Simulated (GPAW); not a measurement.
Entries from a set of simulations; values are calculated unless marked as measured.

**Settings that the conductance of a Fe chain with a Cl atom on top of one atom needs**

The cell holds 12 atoms: 11 Fe and 1 Cl. Cell: a = 9.000 Å, b = 9.000 Å, c = 24.860 Å, α = 90.0°, β = 90.0°, γ = 90.0°. Regions: left lead, 5 atoms (5 Fe); channel, 2 atoms (1 Fe and 1 Cl); right lead, 5 atoms (5 Fe). Vacuum lies along a and b. The structure is stacked along c, and the current runs across the ab planes.

| Quantity | Value |
| --- | --- |
| method | GPAW LCAO, PAW setups; Landauer transmission from Green's functions with principal layers (ASE), zero bias (and 1 further level or step) |
| program | GPAW 26.7.0 |
| settings of one run | szp(dzp) basis, LDA, grid spacing 0.18 Å, smearing width 0.1 eV, energies (-2, 2, 0.05) eV, broadening 0.0001 eV, 1×1×3 SCF mesh, 17 k-points along the leads, period 6.78 Å, temperature 200 K, bias (0.1, 0.2, 0.5, 1, 1.5, 2) V, collinear spin, starting moments 3 3 3 3 3 3 0 3 3 3 3 3 μB |
| cost | 18 runs, 35 min in all on 2 threads of Intel Xeon Platinum 8559C (Emerald Rapids), shared host (the runs of this entry) |
| notes | The geometry was built from estimated bond lengths and not relaxed, so the numbers describe this model structure. The currents use the zero-bias T(E) throughout, which holds only while the bias is small against the distance to the nearest feature. One magnetic start was tried; another order may lie lower. |
| conductance at the base settings | 1.96 G₀ |
| range over the width of the vacuum box (5 to 13 Å) | 1.59 to 1.96 G₀ |
| range over the periods in a principal layer (1 to 4) | 1.85 to 1.96 G₀ |
| range over the grid spacing (0.14 to 0.3 Å) | 1.96 to 1.96 G₀ |
| range over the lead periods between scatterer and principal layer (0 to 6) | 1.95 to 1.96 G₀ |

At the base settings the conductance, averaged at 200 K, is 1.96 G₀. In the width of the vacuum box, 7.5 Å already gives the conductance within 3 % of the finest value tried; currents at finite bias may need more.

[Hosts, paths, dates, database ids (printed as entryN), source tags and the programs' standing remarks are cut or masked in the printed files.]
